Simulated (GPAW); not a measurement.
# Screening of a field by 1T-TiSSe monolayer

Aim: the dipole that a field along the normal induces in 1T-TiSSe monolayer.

Calculated with GPAW 26.7.0; GPAW, PAW setups; layer in a repeated cell with vacuum, relaxation of atoms and in-plane cell, in the first sound run; inputs show where later runs differ.

Report form: the programs' logs are mostly left out.

### Step 1. The structure

The cell holds 3 atoms: 1 Se, 1 Ti and 1 S. Its edges and angles: a = 3.475 Å, b = 3.475 Å, c = 19.255 Å, α = 90.0°, β = 90.0°, γ = 120.0°. Vacuum lies along c.

### Step 2. Relaxation

Forces are removed first; all later runs use this geometry.

The input, run.py:

```python
import json
import numpy as np
from ase import Atoms
from ase.filters import FrechetCellFilter
from ase.optimize import BFGS
from gpaw import GPAW, PW

slab = Atoms(
    ['Se', 'Ti', 'S'],
    positions=[
        [1.73750, 1.00315, 8.00000],
        [0.00000, 0.00000, 9.74654],
        [-0.00000, 2.00629, 11.25481]],
    cell=[[3.475, 0.0, 0.0], [-1.7375, 3.00944, 0.0], [0.0, 0.0, 19.2548]],
    pbc=[True, True, True])

slab.calc = GPAW(mode=PW(600), xc='PBE', kpts={'size': (9, 9, 1), 'gamma': True},
                 occupations={'name': 'fermi-dirac', 'width': 0.05}, nbands='160%',
                 convergence={'density': 1e-05}, maxiter=200,
                 symmetry={'tolerance': 1e-3}, txt='slab.txt')
result = {}
# The in-plane cell is free; stress needs a cell that repeats along all three vectors
path = []
opt = BFGS(FrechetCellFilter(slab, mask=[1, 1, 0, 0, 0, 1]), maxstep=0.2)
opt.attach(lambda: path.append((slab.get_potential_energy(), slab.positions.tolist(), slab.get_forces().tolist())))
result['relaxed'] = bool(opt.run(fmax=0.02, steps=45))
result['path'] = path
result['cell'] = slab.cell.tolist()
print('in-plane lattice', slab.cell.cellpar().round(4)[[0, 1, 5]])
energy = slab.get_potential_energy()
fermi = slab.calc.get_fermi_level()
v = slab.calc.get_electrostatic_potential().mean((0, 1)) - fermi
n = slab.calc.get_pseudo_density().mean((0, 1))
L = slab.cell[2, 2]
z = np.arange(len(v)) * L / len(v)
low, high = slab.positions[:, 2].min(), slab.positions[:, 2].max()
below, above = np.interp([low - 5.8, high + 5.8], z, v)
slopes = [np.interp(x, z, np.gradient(v, z)) for x in (low - 5.8, high + 5.8)]
eps = np.array([[slab.calc.get_eigenvalues(k, s) for k in range(len(slab.calc.get_ibz_k_points()))]
                for s in range(slab.calc.get_number_of_spins())]) - fermi
top, bottom = eps[eps < 0].max(), eps[eps > 0].min()
dipole = slab.get_dipole_moment()[2]
print(f'energy {energy:.4f} eV, Fermi level {fermi:.4f} eV, dipole {dipole:.5f} e A')
print(f'potential 5.8 A off the faces, from the Fermi level: lower {below:.4f} eV, upper {above:.4f} eV')
print(f'slope of the potential there: lower {slopes[0]:.5f}, upper {slopes[1]:.5f} eV/A')
print(f'nearest levels on the mesh: {top:.4f} and {bottom:.4f} eV')
print('magnetic moment', round(slab.get_magnetic_moment(), 3))
result.update(energy=energy, fermi=fermi, dipole=dipole, below=below, above=above, slopes=slopes, edges=[top, bottom],
              z=z.tolist(), v=v.tolist(), n=n.tolist(), positions=slab.positions.tolist(),
              forces=slab.get_forces(apply_constraint=False).tolist(), moments=slab.get_magnetic_moments().tolist())
json.dump(result, open('result.json', 'w'))
```

The run is started by

```sh
$ OMP_NUM_THREADS=1 OPENBLAS_NUM_THREADS=1 python run.py
```

Run time: 3.5 min. Hardware: 1 thread of Arm Neoverse V2, shared host; peak memory 0.37 GiB.

This step gave:

| Quantity | Value |
| --- | --- |
| dipole along the normal | -0.005695 e·Å |
| levels nearest the Fermi level on the mesh | -0.3083, 0.04265 eV from the Fermi level |

Table of electrostatic potential energy of an electron (without an applied field's), less the Fermi level, planar mean by z:

| z (Å) | electrostatic potential energy of an electron (without an applied field's), less the Fermi level, planar mean (eV) |
| --- | --- |
| 0.0 | 5.46 |
| 0.5 | 5.46 |
| 1.0 | 5.46 |
| 1.5 | 5.45 |
| 2.0 | 5.45 |
| 2.5 | 5.45 |
| 3.0 | 5.44 |
| 3.5 | 5.44 |
| 4.0 | 5.44 |
| 4.5 | 5.44 |
| 5.0 | 5.43 |
| 5.5 | 5.41 |
| 6.0 | 5.35 |
| 6.5 | 5.06 |
| 7.0 | 3.77 |
| 7.5 | -1.74 |
| 8.0 | -16.1 |
| 8.5 | -10.2 |
| 9.0 | -3.97 |
| 9.5 | -11.1 |
| 10.0 | -11.9 |
| 10.5 | -6.49 |
| 11.0 | -15.0 |
| 11.5 | -5.73 |
| 12.0 | 2.91 |
| 12.5 | 4.97 |
| 13.0 | 5.39 |
| 13.5 | 5.47 |
| 14.0 | 5.48 |
| 14.5 | 5.48 |
| 15.0 | 5.48 |
| 15.5 | 5.48 |
| 16.0 | 5.48 |
| 16.5 | 5.47 |
| 17.0 | 5.47 |
| 17.5 | 5.47 |
| 18.0 | 5.47 |
| 18.5 | 5.46 |
| 19.0 | 5.46 |

Pseudo valence density, planar mean against z:

| z (Å) | pseudo valence density, planar mean (e/Å³) |
| --- | --- |
| 0.00 | 0 |
| 0.52 | 0 |
| 1.03 | 0 |
| 1.55 | 0 |
| 2.06 | 0 |
| 2.58 | 0 |
| 3.09 | 1.4e-6 |
| 3.61 | 2.8e-6 |
| 4.13 | 1.6e-5 |
| 4.64 | 6.9e-5 |
| 5.16 | 3.2e-4 |
| 5.67 | 0.00148 |
| 6.19 | 0.00708 |
| 6.70 | 0.0342 |
| 7.22 | 0.148 |
| 7.74 | 0.352 |
| 8.25 | 0.251 |
| 8.77 | 0.374 |
| 9.28 | 0.546 |
| 9.80 | 1.18 |
| 10.32 | 0.545 |
| 10.83 | 0.432 |
| 11.35 | 0.364 |
| 11.86 | 0.191 |
| 12.38 | 0.0437 |
| 12.89 | 0.00832 |
| 13.41 | 0.00159 |
| 13.93 | 3.1e-4 |
| 14.44 | 6.1e-5 |
| 14.96 | 1.3e-5 |
| 15.47 | 2.1e-6 |
| 15.99 | 0 |
| 16.50 | 0 |
| 17.02 | 0 |
| 17.54 | 0 |
| 18.05 | 0 |
| 18.57 | 0 |
| 19.08 | 0 |

The relaxation lowered the energy of the cell by 0.215 eV (energies extrapolated to zero smearing; the optimiser's log prints free energies). The largest force left on a free atom is 0.0034 eV/Å.

### Step 3. Plane waves, PBE

With the geometry fixed, the planar mean of the potential gives the vacuum level on each side.

This step: GPAW, PAW setups; slab in vacuum (GPAW 26.7.0).

The cell differs from the one that the last finished run ended in (c 19.255 → 18.974 Å).

Edit run.py of step 2 so:

```diff
@@ -3,4 +3,2 @@
 from ase import Atoms
-from ase.filters import FrechetCellFilter
-from ase.optimize import BFGS
 from gpaw import GPAW, PW
@@ -10,21 +8,14 @@
     positions=[
-        [1.73750, 1.00315, 8.00000],
-        [0.00000, 0.00000, 9.74654],
-        [-0.00000, 2.00629, 11.25481]],
-    cell=[[3.475, 0.0, 0.0], [-1.7375, 3.00944, 0.0], [0.0, 0.0, 19.2548]],
-    pbc=[True, True, True])
+        [1.73540, 1.00194, 8.00000],
+        [0.00000, 0.00000, 9.62995],
+        [-0.00000, 2.00386, 10.97427]],
+    cell=[[3.47079, -0.0, 0.0], [-1.7354, 3.0058, 0.0], [0.0, 0.0, 18.9743]],
+    pbc=[True, True, False])
 
-slab.calc = GPAW(mode=PW(600), xc='PBE', kpts={'size': (9, 9, 1), 'gamma': True},
+slab.calc = GPAW(mode=PW(400), xc='PBE', kpts={'size': (9, 9, 1), 'gamma': True},
                  occupations={'name': 'fermi-dirac', 'width': 0.05}, nbands='160%',
                  convergence={'density': 1e-05}, maxiter=200,
+                 poissonsolver={'dipolelayer': 'xy'},
                  symmetry={'tolerance': 1e-3}, txt='slab.txt')
 result = {}
-# The in-plane cell is free; stress needs a cell that repeats along all three vectors
-path = []
-opt = BFGS(FrechetCellFilter(slab, mask=[1, 1, 0, 0, 0, 1]), maxstep=0.2)
-opt.attach(lambda: path.append((slab.get_potential_energy(), slab.positions.tolist(), slab.get_forces().tolist())))
-result['relaxed'] = bool(opt.run(fmax=0.02, steps=45))
-result['path'] = path
-result['cell'] = slab.cell.tolist()
-print('in-plane lattice', slab.cell.cellpar().round(4)[[0, 1, 5]])
 energy = slab.get_potential_energy()
```

Run time: 20 s. Hardware: 1 thread; peak memory 0.19 GiB.

Numbers from this step:

| Item | Value |
| --- | --- |
| dipole along the normal | -0.004170 e·Å |
| levels nearest the Fermi level on the mesh | -0.3097, 0.04267 eV from the Fermi level |
| upper work function | 5.498 eV |
| lower work function | 5.424 eV |

Electrostatic potential energy of an electron (without an applied field's), less the Fermi level, planar mean against z:

z (Å), electrostatic potential energy of an electron (without an applied field's), less the Fermi level, planar mean (eV) and a bar from the least value:
```
        0        5.5 ##############################
        1        5.4 ##############################
        2        5.4 ##############################
        3        5.4 ##############################
        4        5.4 ##############################
        5        5.4 ##############################
        6        5.3 ##############################
        7        3.0 ###########################
        8      -17.8 
        9       -4.9 #################
       10       -9.6 ###########
       11      -15.2 ###
       12        3.8 ############################
       13        5.4 ##############################
       14        5.5 ##############################
       15        5.5 ##############################
       16        5.5 ##############################
       17        5.5 ##############################
       18        5.5 ##############################
```

Pseudo valence density, planar mean against z:

z (Å), pseudo valence density, planar mean (e/Å³) and a bar from the least value:
```
     0.00       0.00 
     0.42       0.00 
     1.05       0.00 
     1.48       0.00 
     2.11       0.00 
     2.53       0.00 
     2.95       0.00 
     3.58       0.00 
     4.01       0.00 
     4.64       0.00 
     5.06       0.00 
     5.48       0.00 
     6.11       0.01 
     6.54       0.03 #
     7.17       0.18 #####
     7.59       0.35 #########
     8.01       0.20 #####
     8.64       0.37 ##########
     9.07       0.45 ############
     9.70       1.17 ##############################
    10.12       0.60 ###############
    10.75       0.42 ###########
    11.17       0.36 #########
    11.60       0.25 #######
    12.23       0.05 #
    12.65       0.01 
    13.28       0.00 
    13.70       0.00 
    14.13       0.00 
    14.76       0.00 
    15.18       0.00 
    15.81       0.00 
    16.23       0.00 
    16.66       0.00 
    17.29       0.00 
    17.71       0.00 
    18.34       0.00 
    18.76       0.00
```

The potential is flat to 5.1e-5 eV/Å where it is read, so the vacuum is wide enough.

### Step 4. In a field

A uniform field along the normal polarises the slab; the atoms stay fixed, so this is the electronic response alone.

Edit run.py of step 3 so:

```diff
@@ -4,2 +4,3 @@
 from gpaw import GPAW, PW
+from gpaw.external import ConstantElectricField
 
@@ -18,2 +19,3 @@
                  poissonsolver={'dipolelayer': 'xy'},
+                 external=ConstantElectricField(-0.2, [0, 0, 1]),
                  symmetry={'tolerance': 1e-3}, txt='slab.txt')
```

It took 58 s on 1 thread; peak memory 0.26 GiB.

This step gave:

- dipole along the normal: -0.06246 e·Å
- levels nearest the Fermi level on the mesh: -0.3029, 0.04250 eV from the Fermi level
- potential below the slab, the applied field's own ramp left out: 4.912 eV from the Fermi level
- potential above the slab, the applied field's own ramp left out: 5.995 eV from the Fermi level

Table of electrostatic potential energy of an electron (without an applied field's), less the Fermi level, planar mean by z:

| z (Å) | electrostatic potential energy of an electron (without an applied field's), less the Fermi level, planar mean (eV) |
| --- | --- |
| 0.0 | 5.45 |
| 0.5 | 4.91 |
| 1.0 | 4.91 |
| 1.5 | 4.91 |
| 2.0 | 4.91 |
| 2.5 | 4.91 |
| 3.0 | 4.91 |
| 3.5 | 4.91 |
| 4.0 | 4.91 |
| 4.5 | 4.91 |
| 5.0 | 4.91 |
| 5.5 | 4.89 |
| 6.0 | 4.80 |
| 6.5 | 4.39 |
| 7.0 | 2.51 |
| 7.5 | -5.20 |
| 8.0 | -18.1 |
| 8.5 | -7.22 |
| 9.0 | -5.01 |
| 9.5 | -13.1 |
| 10.0 | -9.53 |
| 10.5 | -7.44 |
| 11.0 | -14.9 |
| 11.5 | -1.95 |
| 12.0 | 4.24 |
| 12.5 | 5.63 |
| 13.0 | 5.92 |
| 13.5 | 5.98 |
| 14.0 | 5.99 |
| 14.5 | 5.99 |
| 15.0 | 5.99 |
| 15.5 | 5.99 |
| 16.0 | 5.99 |
| 16.5 | 5.99 |
| 17.0 | 5.99 |
| 17.5 | 5.99 |
| 18.0 | 5.99 |
| 18.5 | 5.99 |

The dipole is now -0.0625 e Å, against -0.0042 in the run without a field.

### Step 5. Field on

Edit run.py of step 4 so:

```diff
@@ -19,3 +19,3 @@
                  poissonsolver={'dipolelayer': 'xy'},
-                 external=ConstantElectricField(-0.2, [0, 0, 1]),
+                 external=ConstantElectricField(-0.1, [0, 0, 1]),
                  symmetry={'tolerance': 1e-3}, txt='slab.txt')
```

Wall time 61 s (1 thread); peak memory 0.26 GiB.

This step gave:

* dipole along the normal: -0.03338 e·Å
* levels nearest the Fermi level on the mesh: -0.3063, 0.04258 eV from the Fermi level
* potential below the slab, the applied field's own ramp left out: 5.167 eV from the Fermi level
* potential above the slab, the applied field's own ramp left out: 5.746 eV from the Fermi level

Electrostatic potential energy of an electron (without an applied field's), less the Fermi level, planar mean against z:

z (Å), electrostatic potential energy of an electron (without an applied field's), less the Fermi level, planar mean (eV) and a bar from the least value:
```
        0        5.5 ##############################
        1        5.2 #############################
        2        5.2 #############################
        3        5.2 #############################
        4        5.2 #############################
        5        5.2 #############################
        6        5.1 #############################
        7        2.7 ##########################
        8      -17.9 
        9       -5.0 ################
       10       -9.6 ###########
       11      -15.1 ####
       12        4.0 ############################
       13        5.7 ##############################
       14        5.7 ##############################
       15        5.7 ##############################
       16        5.7 ##############################
       17        5.7 ##############################
       18        5.7 ##############################
```

The dipole is now -0.0334 e Å, against -0.0042 in the run without a field.

### Step 6. Field on

Edit run.py of step 5 so:

```diff
@@ -19,3 +19,3 @@
                  poissonsolver={'dipolelayer': 'xy'},
-                 external=ConstantElectricField(-0.1, [0, 0, 1]),
+                 external=ConstantElectricField(-0.05, [0, 0, 1]),
                  symmetry={'tolerance': 1e-3}, txt='slab.txt')
```

Run time: 61 s. Hardware: 1 thread; peak memory 0.26 GiB.

Table of electrostatic potential energy of an electron (without an applied field's), less the Fermi level, planar mean by z:

z (Å), electrostatic potential energy of an electron (without an applied field's), less the Fermi level, planar mean (eV) and a bar from the least value:
```
        0        5.5 ##############################
        1        5.3 ##############################
        2        5.3 ##############################
        3        5.3 ##############################
        4        5.3 ##############################
        5        5.3 ##############################
        6        5.2 #############################
        7        2.8 ##########################
        8      -17.9 
        9       -4.9 ################
       10       -9.6 ###########
       11      -15.2 ###
       12        3.9 ############################
       13        5.6 ##############################
       14        5.6 ##############################
       15        5.6 ##############################
       16        5.6 ##############################
       17        5.6 ##############################
       18        5.6 ##############################
```

### Step 7. Field on

Edit run.py of step 6 so:

```diff
@@ -19,3 +19,3 @@
                  poissonsolver={'dipolelayer': 'xy'},
-                 external=ConstantElectricField(-0.05, [0, 0, 1]),
+                 external=ConstantElectricField(0.05, [0, 0, 1]),
                  symmetry={'tolerance': 1e-3}, txt='slab.txt')
```

It took 61 s on 1 thread; peak memory 0.26 GiB.

### Step 8. Field on

Edit run.py of step 7 so:

```diff
@@ -19,3 +19,3 @@
                  poissonsolver={'dipolelayer': 'xy'},
-                 external=ConstantElectricField(0.05, [0, 0, 1]),
+                 external=ConstantElectricField(0.1, [0, 0, 1]),
                  symmetry={'tolerance': 1e-3}, txt='slab.txt')
```

Elapsed: 61 s, on 1 thread; peak memory 0.26 GiB.

The dipole is now 0.0248 e Å, against -0.0042 in the run without a field.

### Step 9. Field on

Edit run.py of step 8 so:

```diff
@@ -19,3 +19,3 @@
                  poissonsolver={'dipolelayer': 'xy'},
-                 external=ConstantElectricField(0.1, [0, 0, 1]),
+                 external=ConstantElectricField(0.2, [0, 0, 1]),
                  symmetry={'tolerance': 1e-3}, txt='slab.txt')
```

The job ended after 61 s (1 thread; peak memory 0.26 GiB).

Electrostatic potential energy of an electron (without an applied field's), less the Fermi level, planar mean against z:

| z (Å) | electrostatic potential energy of an electron (without an applied field's), less the Fermi level, planar mean (eV) |
| --- | --- |
| 0.0 | 5.47 |
| 0.5 | 5.94 |
| 1.0 | 5.94 |
| 1.5 | 5.94 |
| 2.0 | 5.94 |
| 2.5 | 5.94 |
| 3.0 | 5.94 |
| 3.5 | 5.94 |
| 4.0 | 5.94 |
| 4.5 | 5.94 |
| 5.0 | 5.93 |
| 5.5 | 5.91 |
| 6.0 | 5.81 |
| 6.5 | 5.37 |
| 7.0 | 3.40 |
| 7.5 | -4.45 |
| 8.0 | -17.5 |
| 8.5 | -6.84 |
| 9.0 | -4.84 |
| 9.5 | -13.2 |
| 10.0 | -9.74 |
| 10.5 | -7.84 |
| 11.0 | -15.5 |
| 11.5 | -2.71 |
| 12.0 | 3.35 |
| 12.5 | 4.68 |
| 13.0 | 4.94 |
| 13.5 | 4.99 |
| 14.0 | 5.00 |
| 14.5 | 5.00 |
| 15.0 | 5.00 |
| 15.5 | 5.00 |
| 16.0 | 5.00 |
| 16.5 | 5.00 |
| 17.0 | 5.00 |
| 17.5 | 5.00 |
| 18.0 | 5.00 |
| 18.5 | 5.00 |

The dipole is now 0.0539 e Å, against -0.0042 in the run without a field.

### Step 10. Field on

Edit run.py of step 9 so:

```diff
@@ -19,3 +19,3 @@
                  poissonsolver={'dipolelayer': 'xy'},
-                 external=ConstantElectricField(0.2, [0, 0, 1]),
+                 external=ConstantElectricField(0.3, [0, 0, 1]),
                  symmetry={'tolerance': 1e-3}, txt='slab.txt')
```

It took 61 s on 1 thread; peak memory 0.26 GiB.

The dipole is now 0.0831 e Å, against -0.0042 in the run without a field.

### Step 11. The series

The members are put on one axis.

This step: induced dipole against applied field (GPAW 26.7.0).

Dipole along the normal against field:

| field (V/Å) | dipole along the normal (e·Å) |
| --- | --- |
| -0.200 | -0.0625 |
| -0.100 | -0.0334 |
| -0.050 | -0.0188 |
| 0.000 | -0.00417 |
| 0.050 | 0.0103 |
| 0.100 | 0.0248 |
| 0.200 | 0.0539 |
| 0.300 | 0.0831 |

### Step 12. What came out

| Item | Value |
| --- | --- |
| work function, upper and lower face | 5.498 and 5.424 eV |
| dipole along the normal | -0.00417 e Å |
| induced dipole per field | 0.291 e Å per V/Å |
| out-of-plane polarisability per area, α/(ε0 A) | 5.05 Å |

In words: The field induces 0.291 e Å per V/Å, a polarisable thickness α/(ε0 A) of 5.05 Å beside 2.97 Å between the outermost nuclei. A perfect conductor would give the distance between its two image planes; a dielectric of thickness t gives t(1 - 1/ε). The two faces differ by 0.074 eV, the step that the slab's dipole makes (e p/(ε0 A) gives 0.072 eV), so the dipole layer is needed. The induced dipole is linear in the field over this range. A level lies at the Fermi level, so the layer came out without a gap at this level of theory, however far the next level lies. The runs had no spin polarisation, so a magnetic state, which thin layers of d-metal atoms can have, wasn't tested. The layer's cell and atoms come from the relaxation; spin-orbit coupling and temperature are left out.

[Logs are printed without paths, hosts, clocks, repeated set-up lines and the standing remarks that a program may print on its own settings, such as how far it seeks lower states.]

[Hosts, paths, dates, database ids (printed as entryN), source tags and the programs' standing remarks are cut or masked in the printed files.]
